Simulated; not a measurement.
# From LDA to G0W0: GeS (puckered monolayer (GeS type))

Wanted: the gap of GeS (puckered monolayer (GeS type)) with a many-body correction, and the time that it takes.

Program: an electronic-structure code. Level of theory: LDA, then G0W0 on it, plane waves, PAW. Results are calculated unless marked as measured.

This is a report of a sequence of runs, with most program output left out.

In doubt: masses and optical values from hybrid runs of this build are listed as unsure (in some of the runs), which bears on the screening that GW takes from such a start.

### 1. Set-up

The cell holds 4 atoms: 2 Ge and 2 S. Cell: a = 4.031 Å, b = 3.359 Å, c = 31.700 Å, α = 90.0°, β = 90.0°, γ = 90.0°. Vacuum lies along c.

The start is a generated structure, not a measured one. The default PAW set here is soft_2. Its files were made with PBE. The Coulomb interaction is cut off across the vacuum.

### 2. Relaxing the structure

The structure is relaxed first.

This step: DFT, LDA, plane waves, PAW.

Input file input.yaml:

```yaml
crystal:
  lattice:
    - [4.03087671, 0.0, 0.0]
    - [0.0, 3.359063925, 0.0]
    - [0.0, 0.0, 31.7]
  atoms:
    - { symbol: Ge, position: [0.1, 0.0, 0.5353213873] }
    - { symbol: S, position: [0.5, 0.5, 0.5296699653] }
    - { symbol: Ge, position: [0.6, 0.5, 0.4646786127] }
    - { symbol: S, position: [0.0, 0.0, 0.4703300347] }
  periodic: [true, true, false]
kpoints:
  mp_grid: { grid: [6, 6, 1] }
hamiltonian:
  xc: lda
scf:
  occupations: { method: fermi_dirac, width: 0.02 }
relax:
  f_tol: 0.01
  max_steps: 100
  cell: {}
```

On the command line:

```sh
dft run input.yaml --threads 3 --pin off --max-ram 92160MiB --backend cuda --events-out ev --progress --plain --runs-dir out --devices 1 --max-vram 13GiB  # rebuilt from the run's record
```

Elapsed: 36 s, on 1 × NVIDIA H100 80GB HBM3 (shared by 6 runs) with 3 threads of AMD EPYC 7R13 (Zen 3), shared host; peak memory 1 GiB.

The steps of the relaxation:

```csv
step,energy less that of the first step (eV),largest force component (eV/Å),volume (Å³)
1,0.0000,3.4327,429.22
2,-0.9542,0.8622,464.77
3,-1.0451,0.3084,474.21
4,-1.0655,0.1334,462.61
5,-1.0544,0.2337,470.52
6,-1.0737,0.0757,466.36
7,-1.0760,0.0471,464.56
8,-1.0770,0.0032,466.12
9*,-1.0800,0.0029,466.12
10,-1.0801,0.0024,466.29
11*,-1.0801,0.0024,466.29
```

Relaxation steps marked * repeat the geometry before them on a plane-wave basis chosen anew for their cell, so energy and pressure can jump there. Relaxation step 5 was tried and not accepted.

The run keeps the 4 symmetry operations that it works with, so distortions that break them were not tested.

```csv
cell as run,before,after,change
a (Å),4.031,3.970,-1.5 %
b (Å),3.359,3.705,+10.3 %
```

The atoms that moved most (Å, along periodic axes as changes of fractional coordinates times the final cell, across vacuum about the mean position):

```csv
atom,dx,dy,dz,length
S4,0.034,0.000,-0.200,0.203
S2,0.034,0.000,0.200,0.203
Ge1,-0.034,0.000,0.081,0.088
Ge3,-0.034,0.000,-0.081,0.088
```

The relaxed structure:

```xyz
4
Lattice="3.9697 0.0000 0.0000 0.0000 3.7054 0.0000 0.0000 0.0000 31.7000" Properties=species:S:1:pos:R:3
Ge    0.3629    0.0000   17.0508
S     2.0189    1.8527   16.9910
Ge    2.3478    1.8527   14.6492
S     0.0340    0.0000   14.7090
```

The program's warnings for this run: band table not solved further.

### 3. The LDA band structure

Levels along a band path and on the mesh show where this functional puts the band edges.

The cell differs from the one that the last finished run ended in (c 31.700 → 28.000 Å).

Input file input.yaml:

```yaml
crystal:
  lattice:
    - [3.9697421728, 0.0, 0.0]
    - [0.0, 3.7053960299, 0.0]
    - [0.0, 0.0, 28.0]
  atoms:
    - { symbol: Ge, position: [0.0914255249, 0.0, 0.5428873897] }
    - { symbol: S, position: [0.5085744751, 0.5, 0.5407494263] }
    - { symbol: Ge, position: [0.5914255249, 0.5, 0.4571126103] }
    - { symbol: S, position: [0.0085744751, 0.0, 0.4592505737] }
  periodic: [true, true, false]
kpoints:
  mp_grid: { grid: [6, 6, 1] }
  band_path:
    path: [[0, 0, 0], [0.5, 0, 0], [0.5, 0.5, 0], [0, 0.5, 0], [0, 0, 0]]
    npoints: 10
hamiltonian:
  xc: lda
scf:
  occupations: { method: fermi_dirac, width: 0.02 }
  n_extra_bands: 5
output:
  eigenvalues: true
  forces: true
  stress: true
  write_density: true
  write_potential: true
  elf: true
  volumetric_format: npy
```

The job ended after 16 s (1 × NVIDIA H100 80GB HBM3 (shared by 6 runs) with 3 threads; peak memory 1 GiB).

This step gave:

* filled bands: 20
* gap: 1.173 eV
* valence top at: k = (0.400, 0.000, 0.000)
* conduction bottom at: k = (0.000, 0.400, 0.000)
* least direct gap: 1.364 eV
* cell height: 28.00 Å
* thickness between outer atoms: 2.402 Å
* ionisation potential (top face): 4.680 eV
* electron affinity (top face): 3.507 eV

Over mesh and path the gap is 1.173 eV, from k = (0.400, 0.000, 0.000) to k = (0.000, 0.400, 0.000). The least direct gap found is 1.364 eV, at k = (0.400, 0.000, 0.000). On the 6×6×1 mesh alone the same run gives 1.510 eV, so that mesh misses an edge of LDA: 1.510 − 1.173 = +0.337 eV. The program's warnings for this run: xc potential rough in thin density.

Electronic bands along the path, in eV, zero at the top of the highest nominally filled band:

```csv
point,band 17,band 18,band 19,band 20,band 21,band 22,band 23,band 24
Γ,-3.90,-2.32,-2.28,-0.61,1.37,2.62,3.75,4.13
halfway,-3.14,-2.14,-1.07,-0.71,1.72,2.24,2.97,3.23
X,-2.49,-2.49,-0.51,-0.51,1.85,1.85,2.43,2.43
halfway,-3.17,-3.17,-1.71,-1.71,3.00,3.00,3.88,3.88
S,-4.38,-4.38,-2.10,-2.10,3.42,3.42,5.26,5.26
halfway,-3.34,-3.34,-1.85,-1.85,2.80,2.80,3.67,3.67
Y,-2.59,-2.59,-0.93,-0.93,1.61,1.61,2.01,2.01
halfway,-3.38,-2.30,-1.07,-0.94,1.71,2.14,2.83,3.54
Γ,-3.90,-2.32,-2.28,-0.61,1.37,2.62,3.75,4.13
```

Valence density in the ca plane at fractional y = 0.000, with atoms of Ge and S within 0.2 Å of it. It is the smooth field of the valence electrons, not physical close to the nuclei.

Ten steps, logarithmic in the rise over the least value, from '0' (0 e/Å³) to '9' (32 e/Å³), each cell a mean:
```
00000000000000000001232321123321000000000000
00000000000000000000122211011110000000000000
00000000000000000000011100000000000000000000
00000000000000000000000000000000000000000000
00000000000000000000000000000000000000000000
00000000000000000000000000000000000000000000
00000000000000000000011100011110000000000000
00000000000000000000122211135521000000000000
00000000000000000001233322269951000000000000
00000000000000000001221232259841000000000000
```
Columns run along c (16.0 Å, from fractional 0.17 to 0.74 of the cell), rows up along a (4.0 Å). Atoms in or near the plane, at fractional coordinates: Ge at (0.54, 0.09), S at (0.46, 0.01).

Electrostatic potential energy in the ca plane at fractional y = 0.000, with atoms of Ge and S within 0.2 Å of it. With pseudopotentials it is smooth inside the atoms' cores, unlike the true potential.

Ten even steps from '0' (-39 eV) to '9' (0 eV), each cell a mean:
```
99999999999999999998300047731148999999999999
99999999999999999999742478887789999999999999
99999999999999999999988899999999999999999999
99999999999999999999999999999999999999999999
99999999999999999999999999999999999999999999
99999999999999999999999999988899999999999999
99999999999999999999999999865578999999999999
99999999999999999999865688610037999999999999
99999999999999999998500057400015899999999999
99999999999999999998201037400016999999999999
```
Columns run along c (16.0 Å, from fractional 0.17 to 0.74 of the cell; values clipped at the 3rd and 97th percentile), rows up along a (4.0 Å). Atoms in or near the plane, at fractional coordinates: Ge at (0.54, 0.09), S at (0.46, 0.01).

### 4. One-shot GW

G0W0 replaces the xc potential by a self-energy built once from the orbitals of the start. Levels are corrected in the window of bands that the input names, at points of the mesh.

This step: G0W0 on LDA, plane waves, PAW.

input.yaml, the sections that differ from step 3:

```yaml
kpoints:
  mp_grid: { grid: [6, 6, 1] }
scf:
  occupations: { method: fixed }
  convergence: { dr2_threshold: 1.0e-10 }
gw:
  n_empty_bands: 1078
  ecut_chi: 110.0
  qp_bands: [v2, c2]
  qp_kpoints: band_edges
  screening: { model: contour_deformation }
# crystal, hamiltonian: as in step 3
# output: removed
```

It took 3.3 min on 1 × NVIDIA H100 80GB HBM3 (shared by 6 runs) with 3 threads; peak memory 6.2 GiB; 5.5 min of CPU time.

This step gave:

```
bands summed                                    : 1098
plane waves in the screening matrix             : 1103
q-points in the mesh                            : 36
G0W0 gap over the corrected points              : 2.218 eV
k of the valence top                            : 0.3333, 0, 0
k of the conduction bottom                      : 0, 0, 0
starting gap on the mesh                        : 1.510 eV
Z at the valence top                            : 0.7232
Z at the conduction bottom                      : 0.7499
least direct G0W0 gap over the corrected points : 2.495 eV
```

Over 10 of 16 irreducible mesh points the G0W0 gap is 2.218 eV, from k = (0.333, 0.000, 0.000) to k = Γ. The LDA gap of this run on the mesh is 1.510 eV. The two states that bound the G0W0 gap lie that far apart at the start, so the correction of the gap is 2.218 − 1.510 = +0.708 eV.

Labels follow the order of the start: v1 is the top filled band, c1 the lowest empty one; levels that stay degenerate share a row, the window can cut a multiplet, doubted levels are not marked in this list, bands outside the window were not corrected, and the list may be a part of the corrected levels. The levels before and after the correction (eV, zero at the valence-band top of each column):

```csv
,conduction bottom,valence top
Kohn-Sham,1.51,0.00
G0W0,2.22,0.00
```

```csv
,level,occupation,energy (eV)
Kohn-Sham,Γ v2,2,-2.149
Kohn-Sham,Γ v1,2,-0.470
Kohn-Sham,Γ c1,0,1.510
Kohn-Sham,Γ c2,0,2.756
Kohn-Sham,(0.333 0 0) v2,2,-1.074
Kohn-Sham,(0.333 0 0) v1,2,0.000
Kohn-Sham,(0.333 0 0) c1,0,1.701
Kohn-Sham,(0.333 0 0) c2,0,2.178
G0W0,Γ v2,2,-2.322
G0W0,Γ v1,2,-0.621
G0W0,Γ c1,0,2.218
G0W0,Γ c2,0,3.516
G0W0,(0.333 0 0) v2,2,-1.180
G0W0,(0.333 0 0) v1,2,0.000
G0W0,(0.333 0 0) c1,0,2.495
G0W0,(0.333 0 0) c2,0,2.950
```

The parts of the quasiparticle energy for the two states that bound the G0W0 gap, in eV on the run's own scale (QP = start + Σx + Σc − Vxc, with Σc at the quasiparticle energy):

```csv
edge,k,band,start,Σx,Σc,Vxc,Z,QP
valence top,"(0.333, 0.000, 0.000)",20,−4.816,−16.707,0.504,−15.931,0.723,−5.087
conduction bottom,Γ,21,−3.305,−6.190,−3.346,−9.972,0.750,−2.869
```

### 5. Spin-orbit coupling

This run has two-component orbitals with spin-orbit coupling.

This step: DFT, LDA with spin-orbit coupling, plane waves, PAW.

input.yaml, the sections that differ from step 4:

```yaml
kpoints:
  mp_grid: { grid: [6, 6, 1] }
  band_path:
    path: [[0, 0, 0], [0.5, 0, 0], [0.5, 0.5, 0], [0, 0.5, 0], [0, 0, 0]]
    npoints: 10
scf:
  occupations: { method: fermi_dirac, width: 0.02 }
  n_extra_bands: 10
magnetization:
  noncollinear: true
  spin_orbit: true
output:
  eigenvalues: true
  forces: true
  stress: true
  write_density: true
  write_potential: true
  elf: true
  volumetric_format: npy
# crystal, hamiltonian: as in step 4
# gw: removed
```

Elapsed: 13 s, on 1 × NVIDIA H100 80GB HBM3 (shared by 6 runs) with 3 threads; peak memory 1.7 GiB.

Numbers from this step:

```yaml
filled_bands: 40
gap: 1.137 eV
valence_top_at: k = (0.400, 0.000, 0.000)
conduction_bottom_at: k = (0.000, 0.400, 0.000)
least_direct_gap: 1.356 eV
cell_height: 28.00 Å
thickness_between_outer_atoms: 2.402 Å
ionisation_potential_top_face: 4.680 eV
electron_affinity_top_face: 3.544 eV
```

Over mesh and path the gap is 1.137 eV, from k = (0.400, 0.000, 0.000) to k = (0.000, 0.400, 0.000). The least direct gap found is 1.356 eV, at k = (0.400, 0.000, 0.000). On the 6×6×1 mesh alone the same run gives 1.506 eV, so that mesh misses an edge of LDA+SOC: 1.506 − 1.137 = +0.369 eV. LDA+SOC against LDA: 1.137 − 1.173 = −0.036 eV, with the same mesh, set of files (read in its fully relativistic form for the spin-orbit run) and cutoff, and both edges at the same k points. The program's warnings for this run: xc potential rough in thin density.

### 6. Side by side

Each gap is the least one over the points named; times are wall times on shared hosts, not benchmarks. A G0W0 time includes the run's own self-consistent start. Rows marked * are further runs, not shown as steps, whose inputs differ from the G0W0 step on the same start in the columns given; solver thresholds can differ too.

```csv
level,mesh,"files, cutoff","bands summed, screening",points,gap (eV),valence top,conduction bottom,least direct gap (eV),time
LDA,6×6×1,"soft_2 PAW, 420 eV",-,mesh and path,1.173,"(0.400, 0.000, 0.000)","(0.000, 0.400, 0.000)",1.364,16 s
LDA+SOC,6×6×1,"soft_2 PAW, 420 eV",-,mesh and path,1.137,"(0.400, 0.000, 0.000)","(0.000, 0.400, 0.000)",1.356,13 s
G0W0@LDA*,6×6×1,"soft_2 PAW, 420 eV","197, 33 eV",10 of 16 irreducible mesh points,1.911,"(0.333, 0.000, 0.000)",Γ,2.316,32 s
G0W0@LDA*,6×6×1,"soft_2 PAW, 420 eV","521, 66 eV",10 of 16 irreducible mesh points,2.081,"(0.333, 0.000, 0.000)",Γ,2.409,83 s
G0W0@LDA,6×6×1,"soft_2 PAW, 420 eV","1098, 110 eV",10 of 16 irreducible mesh points,2.218,"(0.333, 0.000, 0.000)",Γ,2.495,3.3 min
G0W0@LDA*,8×8×1,"soft_2 PAW, 420 eV","521, 66 eV",14 of 25 irreducible mesh points,1.877,"(0.375, 0.000, 0.000)","(0.000, 0.375, 0.000)",2.043,2.8 min
G0W0@LDA*,2×2×1,"soft_2 PAW, 420 eV","521, 66 eV",all 4 irreducible mesh points,1.881,"(-0.500, 0.000, 0.000)",Γ,2.076,13 s
G0W0@LDA*,4×4×1,"soft_2 PAW, 420 eV","521, 66 eV",6 of 9 irreducible mesh points,2.505,"(-0.500, 0.000, 0.000)",Γ,2.735,41 s
```

### 7. What came out

| Quantity | Value |
| --- | --- |
| LDA gap over mesh and path | 1.173 eV, from k = (0.400, 0.000, 0.000) to k = (0.000, 0.400, 0.000) |
| G0W0@LDA gap over 10 of 16 irreducible mesh points | 2.218 eV, from k = (0.333, 0.000, 0.000) to k = Γ |
| LDA+SOC gap over mesh and path | 1.137 eV |
| GW settings | 6×6×1 mesh, 1078 empty bands, screening to 110 eV |
| known limits | finite bands, screening cutoff and k mesh; no spin-orbit coupling in G0W0; screening cutoff under 40 eV in some runs; crude mesh |

**Reading.** Over 10 of 16 irreducible mesh points the G0W0 gap is 2.218 eV, from k = (0.333, 0.000, 0.000) to k = Γ. The LDA gap of this run on the mesh is 1.510 eV. The two states that bound the G0W0 gap lie that far apart at the start, so the correction of the gap is 2.218 − 1.510 = +0.708 eV. The valence state moves by −5.087 − (−4.816) = −0.271 eV and the conduction state by −2.869 − (−3.305) = +0.436 eV, on the run's own scale; with 197 bands the edge states move by +0.343 and +0.744 eV, so the split between the edges depends on the bands and cutoff. Over mesh and path, LDA puts the valence top at k = (0.400, 0.000, 0.000) and conduction bottom at k = (0.000, 0.400, 0.000), where no G0W0 correction was computed. The G0W0 gap over the whole zone is therefore not known from this run; at its settings it can only be equal to or under the 2.218 eV found, and no correction is carried over from another point. For the start itself the gap is 1.173 eV over mesh and path and 1.510 eV on the mesh of the G0W0 run. From 197 bands and 33 eV to 1098 bands and 110 eV the gap moves by 2.218 − 1.911 = +0.307 eV (rung by rung 1.911, 2.081, 2.218 eV); bands and screening cutoff rise together, so their parts are not told apart. A line in one over the bands through the two highest rungs gives 2.218 + (2.218 − 2.081) × 521 / (1098 − 521) = 2.342 eV, and through the pair below 2.081 + (2.081 − 1.911) × 197 / (521 − 197) = 2.184 eV. The two differ by 0.158 eV, not under the 0.030 eV asked, so the law does not hold well over these rungs and the limit is not known. With the 8×8×1 mesh in place of the 6×6×1 mesh and all else as in the G0W0@LDA row with 521 bands, the gap differs by 1.877 − 2.081 = −0.204 eV, and that of the start by 1.207 − 1.510 = −0.303 eV; an edge lies at another k point, so this need not be the shift of one pair of states. With the 2×2×1 mesh in place of the 6×6×1 mesh and all else as in the G0W0@LDA row with 521 bands, the gap differs by 1.881 − 2.081 = −0.200 eV, and that of the start by 1.823 − 1.510 = +0.313 eV; an edge lies at another k point, so this need not be the shift of one pair of states. With the 4×4×1 mesh in place of the 6×6×1 mesh and all else as in the G0W0@LDA row with 521 bands, the gap differs by 2.505 − 2.081 = +0.424 eV, and that of the start by 1.886 − 1.510 = +0.376 eV; an edge lies at another k point, so this need not be the shift of one pair of states. G0W0 on other starts in this series, not shown as steps and not all at these settings: 2.442 eV on HSE06 (6×6×1, soft_2 PAW, 521 bands, 66 eV). LDA+SOC against LDA: 1.137 − 1.173 = −0.036 eV, with the same mesh, set of files (read in its fully relativistic form for the spin-orbit run) and cutoff, and both edges at the same k points. What spin-orbit coupling does to the G0W0 levels was not computed, so no sum with the G0W0 gap is formed. The G0W0 runs are scalar-relativistic. G0W0 is shown with one set of atomic data (soft_2 PAW), so the error from the files is not known here. A screening cutoff under 40 eV is crude: G0W0@LDA with 197 bands at 33 eV. The 2×2×1 mesh is crude for this cell: the images of its supercell lie only 7 Å apart.

[Paths, hosts, dates, memory and timing lines, banners, echoed tables and standing remarks are left out of the program output.]

[Logs are printed without paths, hosts, clocks, repeated set-up lines and the standing remarks that a program may print on its own settings, such as how far it seeks lower states.]

[Runs of the session that timed out or met a known fault of the program may be left out.]

[Cells called generated may have been cut or substituted from an entry of the Crystallography Open Database or the Materials Project.]

[Hosts, paths, dates, database ids (printed as entryN), source tags and the programs' standing remarks are cut or masked in the printed files.]
